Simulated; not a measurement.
Entries from a set of simulations; values are calculated unless marked as measured.

```json
{"subject": "H-capped AlAs nanowire along [111] (32 atoms): repeated cells from small to large", "lattice_ang": [[15.5831, 0.0, 0.0], [0.0, 16.5449, 0.0], [0.0, 0.0, 9.8051]], "atoms": [["Al", 0.372, 0.4302, 0.3298], ["As", 0.3713, 0.4298, 0.582], ["Al", 0.3705, 0.5709, 0.6645], ["As", 0.3709, 0.5733, 0.9154], ["Al", 0.6298, 0.4328, 0.3325], ["As", 0.6274, 0.4319, 0.5794], ["Al", 0.5007, 0.3636, 0.6708], ["As", 0.4995, 0.3613, 0.9151], ["Al", 0.4997, 0.5043, 0.9996], ["As", 0.5, 0.5027, 0.2491], ["Al", 0.5, 0.6427, 0.3292], ["As", 0.5012, 0.6399, 0.5819], ["Al", 0.6306, 0.5725, 0.6695], ["As", 0.6289, 0.5708, 0.9152], ["H", 0.3714, 0.3419, 0.279], ["H", 0.2901, 0.475, 0.2808], ["H", 0.2908, 0.3879, 0.6348], ["H", 0.2873, 0.6166, 0.6111], ["H", 0.2925, 0.5285, 0.9677], ["H", 0.3705, 0.6578, 0.9686], ["H", 0.628, 0.3429, 0.2809], ["H", 0.7097, 0.4776, 0.2788], ["H", 0.7101, 0.3882, 0.6315], ["H", 0.5003, 0.2722, 0.6158], ["H", 0.5796, 0.3183, 0.9661], ["H", 0.4198, 0.318, 0.9692], ["H", 0.5833, 0.6854, 0.2787], ["H", 0.4174, 0.687, 0.2774], ["H", 0.4976, 0.729, 0.6328], ["H", 0.7115, 0.6163, 0.6134], ["H", 0.7093, 0.5288, 0.9652], ["H", 0.6266, 0.6596, 0.9662]], "method": "Kohn-Sham DFT, PBE, PAW (set soft_2), plane waves (and 1 further level or step)", "program": "unnamed code", "settings_of_one_run": "cutoff 420 eV, 1×1×4 k-mesh, Fermi-Dirac occupations, smearing width 0.025 eV, threads 8, outputs asked (dos, eigenvalues, forces, populations), repeats 1×1×1, PAW set soft 2", "cost": "7 runs, 2.4 min in all on 8 threads of AMD EPYC 9B45 (Zen 5), shared host (the runs of this entry)", "notes": "In some support-function runs the search for missed states was left out or partial. The highest filled and lowest empty levels differ by 2.78 eV (on the run’s k-points); a semilocal functional tends to put such gaps too low. The geometry was built by rule and isn’t relaxed at this level: its force components are 0.45 eV/Å r.m.s. Beside vacuum, support functions can miss their usual error bounds without a warning.", "results": {"free_energy_per_atom": "-1188.7355 eV/atom", "r_m_s_force_component": "0.4492 eV/Å", "spacing_of_highest_filled_and_lowest_empty_level": "2.784 eV", "wall_time_of_the_7_dft_runs": "2.4 min"}}
```

[Logs are printed without paths, hosts, clocks, repeated set-up lines and the standing remarks that a program may print on its own settings, such as how far it seeks lower states.]

[Hosts, paths, dates, database ids (printed as entryN), source tags and the programs' standing remarks are cut or masked in the printed files.]
